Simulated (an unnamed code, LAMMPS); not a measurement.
# Amorphous polythiophene with methane (capped chains of 7 units) at 300 K (258 atoms) in motion, part 2 of 3

Wanted: a short trajectory of amorphous polythiophene with methane (capped chains of 7 units) at 300 K (258 atoms) with its pair distributions.

unnamed code; Kohn-Sham DFT, revPBE+D4, PAW (set soft_2), plane waves.

The cell: 126 C, 28 S and 104 H. The network of contacts between molecules at the start is that of the classical potential that made the cell. The density was typed from a rule of thumb and may lie off the real one at this temperature. Only the Γ point is sampled, in a cell whose shortest periodic width is 15 Å.

So far. Step 3 (Single point at the start): Neighbours are counted within 1.85 Å (C-C), 1.34 Å (C-H), 2.17 Å (C-S).

## Step 4: Dynamics at 300 K

Without a thermostat the total energy must stay constant, which tests forces and time step. The time step is 0.5 fs, short enough for the stretching of bonds to hydrogen.

File input.yaml:

```yaml
crystal:
  lattice:
    - [14.9994, 0.0, 0.0]
    - [0.0, 14.9994, 0.0]
    - [0.0, 0.0, 14.9994]
  atoms:
    [... the 258 atom lines of step 3 ...]
kpoints:
  mp_grid: { grid: [1, 1, 1] }
hamiltonian:
  xc: revpbe
  dispersion: d4
scf:
  occupations: { method: fixed }
output:
  forces: true
md:
  timestep: 0.5
  n_steps: 56
  ensemble: nve
  temperature: 300
  initial_velocities: maxwell_boltzmann
  seed: 9156
```

On the command line:

```sh
> dft run input.yaml --threads 4 --pin off --max-ram 8192MiB --backend cpu --events-out ev --progress --plain --runs-dir out
```

Numbers of over 12 decimals in the logs are rounded to 6 here.

What it wrote:

```text
Warning: md: disabling space-group detection — thermal motion breaks the input geometry's symmetry, so no spatial operation reduces the k-mesh or symmetrises the density; time reversal is kept, so that k and −k are solved as one point where they differ and the mesh holds both, and exact exchange and, on two spinor components, a DFT+U term hold to it where the run has them: [...]
[...]
Crystal: 258 atoms, lattice volume = 3374.595 Å³
Basis set: ecut = 420 eV, 65867 PW (Γ), exchange–correlation on 216×216×216 points (8 copies of the dense FFT grid, shifted against one another)
Bands: 646, of which v1, the nominal top of the filled ones, is band 388 counted from 1 (387 counted from 0)
Symmetry: 1 space group operations
k-points: 1
[...]
SCF iter   1: F=—  HF=-58759.929726 eV  |F-HF|=—  |Δ(HF+E_count)|=         —  Δρ=6.83e-3  dr2=3.13e0  ethr=1.77e-3  ⟨swp⟩=5.0  Hψ=2056  notcnv=0  defer=255
[...]
SCF iter  11: F=-58759.321756 eV  HF=-58759.321756 eV  |F-HF|=3.14e-9  |Δ(HF+E_count)|=   4.46e-8  Δρ=5.80e-7  dr2=2.15e-8  ethr=1.29e-11  ⟨swp⟩=4.0  Hψ=1513  notcnv=0
SCF 1 converged in 11 iterations: F = -58759.321756 eV  dr2 = 2.15e-8
[...]
md step     0: t =     0.00 fs  T =   300.0 K  F+E_penalty+E_count = -58759.32175644 eV  E_kin = 9.965946 eV  conserved = -58749.35581052 eV  (11 SCF iters)
[... from here on, the SCF cycles and remarks between the steps are left out ...]
md step     1: t =     0.50 fs  T =   298.4 K  F+E_penalty+E_count = -58759.26547526 eV  E_kin = 9.911746 eV  conserved = -58749.35372952 eV  (9 SCF iters, 3 dispersion substeps)
md step     2: t =     1.00 fs  T =   297.9 K  F+E_penalty+E_count = -58759.25110789 eV  E_kin = 9.897590 eV  conserved = -58749.35351795 eV  (9 SCF iters, 3 dispersion substeps)
md step     3: t =     1.50 fs  T =   298.8 K  F+E_penalty+E_count = -58759.28110163 eV  E_kin = 9.926056 eV  conserved = -58749.35504599 eV  (9 SCF iters, 3 dispersion substeps)
md step     4: t =     2.00 fs  T =   300.3 K  F+E_penalty+E_count = -58759.33251755 eV  E_kin = 9.975888 eV  conserved = -58749.35662972 eV  (9 SCF iters, 3 dispersion substeps)
md step     5: t =     2.50 fs  T =   301.8 K  F+E_penalty+E_count = -58759.38098041 eV  E_kin = 10.024277 eV  conserved = -58749.35670312 eV  (5 SCF iters, 3 dispersion substeps)
md step     6: t =     3.00 fs  T =   303.1 K  F+E_penalty+E_count = -58759.42328496 eV  E_kin = 10.068064 eV  conserved = -58749.35522132 eV  (4 SCF iters, 3 dispersion substeps)
md step     7: t =     3.50 fs  T =   304.8 K  F+E_penalty+E_count = -58759.47855692 eV  E_kin = 10.125037 eV  conserved = -58749.35352022 eV  (4 SCF iters, 3 dispersion substeps)
md step     8: t =     4.00 fs  T =   307.5 K  F+E_penalty+E_count = -58759.56937988 eV  E_kin = 10.216339 eV  conserved = -58749.35304092 eV  (4 SCF iters, 3 dispersion substeps)
md step     9: t =     4.50 fs  T =   311.5 K  F+E_penalty+E_count = -58759.70089548 eV  E_kin = 10.346649 eV  conserved = -58749.35424617 eV  (4 SCF iters, 3 dispersion substeps)
md step    10: t =     5.00 fs  T =   316.0 K  F+E_penalty+E_count = -58759.85380990 eV  E_kin = 10.497304 eV  conserved = -58749.35650553 eV  (9 SCF iters, 3 dispersion substeps)
md step    11: t =     5.50 fs  T =   320.1 K  F+E_penalty+E_count = -58759.99366535 eV  E_kin = 10.635044 eV  conserved = -58749.35862123 eV  (4 SCF iters, 3 dispersion substeps)
md step    12: t =     6.00 fs  T =   323.0 K  F+E_penalty+E_count = -58760.08900772 eV  E_kin = 10.729581 eV  conserved = -58749.35942703 eV  (4 SCF iters, 3 dispersion substeps)
md step    13: t =     6.50 fs  T =   324.2 K  F+E_penalty+E_count = -58760.12897018 eV  E_kin = 10.770608 eV  conserved = -58749.35836202 eV  (4 SCF iters, 3 dispersion substeps)
md step    14: t =     7.00 fs  T =   324.4 K  F+E_penalty+E_count = -58760.13128582 eV  E_kin = 10.775372 eV  conserved = -58749.35591333 eV  (4 SCF iters, 3 dispersion substeps)
md step    15: t =     7.50 fs  T =   324.5 K  F+E_penalty+E_count = -58760.13436722 eV  E_kin = 10.780824 eV  conserved = -58749.35354365 eV  (4 SCF iters, 3 dispersion substeps)
md step    16: t =     8.00 fs  T =   325.8 K  F+E_penalty+E_count = -58760.17516654 eV  E_kin = 10.822316 eV  conserved = -58749.35285088 eV  (4 SCF iters, 3 dispersion substeps)
md step    17: t =     8.50 fs  T =   328.4 K  F+E_penalty+E_count = -58760.26544295 eV  E_kin = 10.910999 eV  conserved = -58749.35444426 eV  (4 SCF iters, 3 dispersion substeps)
md step    18: t =     9.00 fs  T =   331.9 K  F+E_penalty+E_count = -58760.38263627 eV  E_kin = 11.025158 eV  conserved = -58749.35747793 eV  (4 SCF iters, 3 dispersion substeps)
md step    19: t =     9.50 fs  T =   334.8 K  F+E_penalty+E_count = -58760.48231660 eV  E_kin = 11.122151 eV  conserved = -58749.36016605 eV  (4 SCF iters, 3 dispersion substeps)
md step    20: t =    10.00 fs  T =   336.1 K  F+E_penalty+E_count = -58760.52480539 eV  E_kin = 11.163951 eV  conserved = -58749.36085432 eV  (9 SCF iters, 3 dispersion substeps)
md step    21: t =    10.50 fs  T =   335.4 K  F+E_penalty+E_count = -58760.49977959 eV  E_kin = 11.140707 eV  conserved = -58749.35907247 eV  (5 SCF iters, 3 dispersion substeps)
md step    22: t =    11.00 fs  T =   333.4 K  F+E_penalty+E_count = -58760.43302883 eV  E_kin = 11.077054 eV  conserved = -58749.35597440 eV  (4 SCF iters, 3 dispersion substeps)
md step    23: t =    11.50 fs  T =   331.6 K  F+E_penalty+E_count = -58760.36929500 eV  E_kin = 11.015663 eV  conserved = -58749.35363219 eV  (4 SCF iters, 3 dispersion substeps)
md step    24: t =    12.00 fs  T =   330.8 K  F+E_penalty+E_count = -58760.34197221 eV  E_kin = 10.988520 eV  conserved = -58749.35345177 eV  (4 SCF iters, 3 dispersion substeps)
[...]
md step    49: t =    24.50 fs  T =   307.9 K  F+E_penalty+E_count = -58759.58585573 eV  E_kin = 10.228857 eV  conserved = -58749.35699886 eV  (5 SCF iters, 3 dispersion substeps)
md step    50: t =    25.00 fs  T =   307.3 K  F+E_penalty+E_count = -58759.56531735 eV  E_kin = 10.209075 eV  conserved = -58749.35624284 eV  (9 SCF iters, 3 dispersion substeps)
md step    51: t =    25.50 fs  T =   306.4 K  F+E_penalty+E_count = -58759.53331156 eV  E_kin = 10.178295 eV  conserved = -58749.35501697 eV  (4 SCF iters, 3 dispersion substeps)
md step    52: t =    26.00 fs  T =   305.6 K  F+E_penalty+E_count = -58759.50616336 eV  E_kin = 10.151793 eV  conserved = -58749.35436997 eV  (4 SCF iters, 3 dispersion substeps)
md step    53: t =    26.50 fs  T =   305.2 K  F+E_penalty+E_count = -58759.49275186 eV  E_kin = 10.138040 eV  conserved = -58749.35471198 eV  (5 SCF iters, 3 dispersion substeps)
md step    54: t =    27.00 fs  T =   305.0 K  F+E_penalty+E_count = -58759.48832200 eV  E_kin = 10.132674 eV  conserved = -58749.35564768 eV  (4 SCF iters, 3 dispersion substeps)
md step    55: t =    27.50 fs  T =   304.7 K  F+E_penalty+E_count = -58759.47993551 eV  E_kin = 10.123530 eV  conserved = -58749.35640554 eV  (4 SCF iters, 3 dispersion substeps)
md step    56: t =    28.00 fs  T =   304.1 K  F+E_penalty+E_count = -58759.45797932 eV  E_kin = 10.101720 eV  conserved = -58749.35625955 eV  (9 SCF iters, 3 dispersion substeps)
SCF converged after 9 iterations
Free energy (F): -58759.457979 eV
[...]
Internal energy: -58759.457979 eV  (E = F + TS)
E sigma→0 (E₀):  -58759.457979 eV
Fermi energy:    1.814413 eV
[...]
--- Forces (eV/Å), atoms counted from 1 ---
  atom   1  C      0.68902801    -0.45386775    -1.22029920
  atom   2  C      0.33739616    -1.18146066     0.35418624
  atom   3  C      0.30213680    -0.44895816    -1.35877874
  atom   4  C     -1.00822675     2.37402512     0.43925889
  atom   5  C      1.97154521    -1.12552187     1.50658828
  atom   6  S     -1.59881926     0.60319063    -1.14934231
  atom   7  C     -0.19873869    -0.17709213    -0.95593945
  atom   8  C      1.69218489    -0.07570378     0.04976720
  atom   9  C     -0.72006939    -0.68163799    -0.42218377
  atom  10  C      0.14971734     0.76673608    -0.09917634
  atom  11  S     -0.46320259    -0.80380178    -1.00873310
  atom  12  C      0.55203004     0.08509389     0.06117940
  atom  13  C      0.82016777    -0.74110090     0.15093258
  atom  14  C      1.17997382    -0.54844342    -0.95066241
[...]
atom 257  H      0.26936367    -0.15924970    -0.61193845
  atom 258  H      0.29888129     0.25165521     0.21667528
  max |Σ_I F_I| component: 2.99e-5 eV/Å
--- MD trajectory: 56 steps, t = 0.0 → 28.0 fs ---
  final state: T = 304.1 K   F+E_penalty+E_count = -58759.45797932 eV   E_kin = 10.101720 eV
  conserved energy: peak-to-peak 8.902e-3 eV (3.450e-5 eV/atom) over 28.0 fs
```

It took 35 min on 4 threads of Arm Neoverse V2, shared host; peak memory 4.5 GiB; 2.3 h of CPU time.

The program notes that it switched symmetry off.

Rows from the run:

```tsv
time (fs)	T (K)	potential (meV/atom)	conserved (meV/atom)
0.0	300	0.0	0.00
2.0	300	0.0	0.00
3.5	305	-0.6	0.01
5.5	320	-2.6	-0.01
7.5	325	-3.1	0.01
9.5	335	-4.5	-0.02
11.0	333	-4.3	0.00
13.0	332	-4.1	0.00
15.0	330	-3.8	0.01
17.0	329	-3.7	-0.01
18.5	323	-3.0	0.01
20.5	325	-3.2	-0.02
22.5	310	-1.3	0.01
24.5	308	-1.0	0.00
26.0	306	-0.7	0.01
28.0	304	-0.5	0.00
```

Mean square displacement from the first frame to the last: C 0.022 Å², S 0.014 Å², H 0.091 Å².

The mean square displacement by time lag:

```tsv
time lag (fs)	C (Å²)	H (Å²)	S (Å²)
0.50	1.7e-5	1.9e-4	6.6e-6
1.00	7.0e-5	7.3e-4	2.6e-5
1.50	1.6e-4	0.00163	5.9e-5
2.00	2.8e-4	0.00284	1.0e-4
2.50	4.3e-4	0.00432	1.6e-4
3.00	6.2e-4	0.00604	2.4e-4
3.50	8.4e-4	0.00794	3.2e-4
4.00	0.00108	0.00999	4.2e-4
5.00	0.00166	0.0143	6.5e-4
5.50	0.00198	0.0165	7.8e-4
6.00	0.00232	0.0188	9.3e-4
6.50	0.00269	0.0210	0.00109
7.00	0.00307	0.0232	0.00126
7.50	0.00347	0.0254	0.00144
8.00	0.00388	0.0276	0.00163
8.50	0.00431	0.0299	0.00184
9.50	0.00519	0.0344	0.00228
10.00	0.00565	0.0368	0.00252
10.50	0.00611	0.0392	0.00276
11.00	0.00657	0.0417	0.00302
11.50	0.00704	0.0442	0.00329
12.00	0.00751	0.0467	0.00357
12.50	0.00799	0.0492	0.00385
13.00	0.00846	0.0516	0.00415
14.00	0.00940	0.0562	0.00476
```

The drift taken off is the plain mean over atoms, not the centre of mass, so with hydrogen in the cell the heavy atoms' values at short lags are too large.

Over the second half of 28 fs the temperature averages 318 K with swings of 10 K r.m.s. The conserved energy stays within 0.034 meV/atom, peak to peak. From first frame to last H has the largest mean square displacement, 0.091 Å² at the end; the farthest move is 0.73 Å. The run spans 0.03 ps, too short for its means to be equilibrium values.

## Step 5: Local order late in the run

The g(r) is a mean over the second half; what follows it is taken at the last frame.

Bonds before and after, by the cutoffs listed below:

```tsv
pair	bonds before	bonds after	mean before (Å)	mean after (Å)	spread before (Å)	spread after (Å)
C-C	116	116	1.403	1.415	0.042	0.043
C-H	104	104	1.087	1.098	0.029	0.031
C-S	56	56	1.712	1.775	0.035	0.037
```

Density 1.24 g/cm³, 13.08 Å³ an atom.

Mean of 16 frames. g(r), total and by pair (bins of 0.2 Å):

```tsv
r (Å)	total	C-C	C-H	C-S	H-H	H-S	S-S
1.00	1.97	0.00	4.99	0.00	0.00	0.00	0.00
1.20	1.52	0.00	3.87	0.00	0.00	0.00	0.00
1.40	2.26	9.48	0.00	0.00	0.00	0.00	0.00
1.60	0.17	0.33	0.00	0.09	0.47	0.00	0.00
1.80	1.37	0.00	0.00	6.73	4.02	0.00	0.00
2.00	0.11	0.00	0.16	0.00	0.31	0.00	0.00
2.20	1.17	0.21	2.63	0.00	0.56	0.00	0.00
2.40	0.71	2.05	0.13	0.00	1.04	0.00	0.00
2.60	1.09	1.66	0.14	3.22	1.75	0.19	0.00
2.80	0.84	0.01	0.74	2.60	1.06	1.06	0.00
3.00	0.68	0.06	0.93	0.16	0.97	1.33	0.77
3.20	0.71	0.21	0.86	0.59	0.86	0.99	2.57
3.40	0.87	0.18	1.30	0.51	1.08	0.82	1.04
3.60	0.85	0.57	0.72	0.69	1.07	2.04	0.83
3.80	1.06	1.69	0.76	0.54	1.11	1.31	0.30
4.00	0.99	1.11	0.91	0.94	1.21	0.73	0.77
4.20	1.01	0.95	1.03	1.18	1.08	0.72	1.67
4.40	1.08	0.99	1.21	0.91	1.02	0.97	2.50
4.60	1.15	1.18	1.23	1.23	0.96	0.98	0.86
4.80	1.15	1.27	1.06	1.40	1.20	0.89	0.99
5.00	1.09	1.18	1.04	1.34	1.13	0.78	0.92
5.20	1.02	1.00	1.03	1.23	1.10	0.76	0.48
5.40	1.03	1.05	1.02	0.81	1.10	1.12	1.10
5.60	0.97	0.97	0.98	0.90	1.03	0.86	0.84
5.80	1.04	1.11	1.01	1.05	1.02	0.98	0.85
6.00	1.01	1.02	0.94	1.17	1.05	0.98	1.27
6.20	0.95	1.10	0.85	0.88	0.96	0.94	2.08
6.40	0.95	0.96	0.91	1.00	1.00	0.94	0.66
```

Bonds by pair of elements; cutoffs follow the first minimum of g(r), held within bounds set by covalent radii, and pairs that aren't listed don't count as bonded:

```tsv
pair A-B	cutoff (Å)	bonds	mean length (Å)	spread (Å)	shortest (Å)	B about A	A about B
C-C	1.85	116	1.42	0.043	1.33	1.84	1.84
C-H	1.34	104	1.10	0.031	1.02	0.825	1
C-S	2.21	56	1.77	0.037	1.70	0.444	2
```

How many atoms have how many bonded neighbours:

```tsv
element	mean	1	2	3	4
C	3.11	0	0	112	14
H	1	104	0	0	0
S	2	0	28	0	0
```

Bond angles, per cent of each kind in bins of 5°:

```tsv
angle (°)	C-C-H	C-C-C	C-C-S	H-C-H	C-S-C
85–90	0.0	0.0	0.0	0.0	50.0
90–95	0.0	0.0	0.0	0.0	50.0
95–100	0.0	0.0	0.0	3.3	0.0
100–105	4.4	0.0	0.0	20.0	0.0
105–110	4.4	4.5	13.4	31.7	0.0
110–115	5.1	35.7	42.0	30.0	0.0
115–120	20.6	9.8	26.8	13.3	0.0
120–125	38.2	6.2	17.9	1.7	0.0
125–130	22.8	25.9	0.0	0.0	0.0
130–135	4.4	17.0	0.0	0.0	0.0
135–140	0.0	0.9	0.0	0.0	0.0
```

Bond angles (no mean is given where the spread exceeds 20°):

```tsv
angle	count	mean (°)	spread (°)
C-C-H	136	121	6.6
C-C-C	112	121	8.4
C-C-S	112	115	4.4
H-C-H	60	109	5.3
C-S-C	28	90.2	1.9
```

Bond length by coordination (bonds to H left out):

```tsv
element	coordination	atoms	mean bond length (Å)
C	3	112	1.48
C	4	8	1.51
```

Rings of the network by King's shortest-path rule, up to 12 atoms, one path for each pair of neighbours; H, halogens, alkali and alkaline-earth atoms are left out, and the last column divides by all other atoms, bonded or not:

```tsv
ring size (atoms)	rings	per network atom
5	28	0.182
```

With the cutoffs above, 89 % of C atoms have 3, all H atoms have 1 and all S atoms have 2 bonded neighbours. The C-C-H angle averages 121° with a spread of 7°. All rings counted have 5 atoms.

(Continued in part 3 of 3.)

[Logs are printed without paths, hosts, clocks, repeated set-up lines and the standing remarks that a program may print on its own settings, such as how far it seeks lower states.]

[Hosts, paths, dates, database ids (printed as entryN), source tags and the programs' standing remarks are cut or masked in the printed files.]
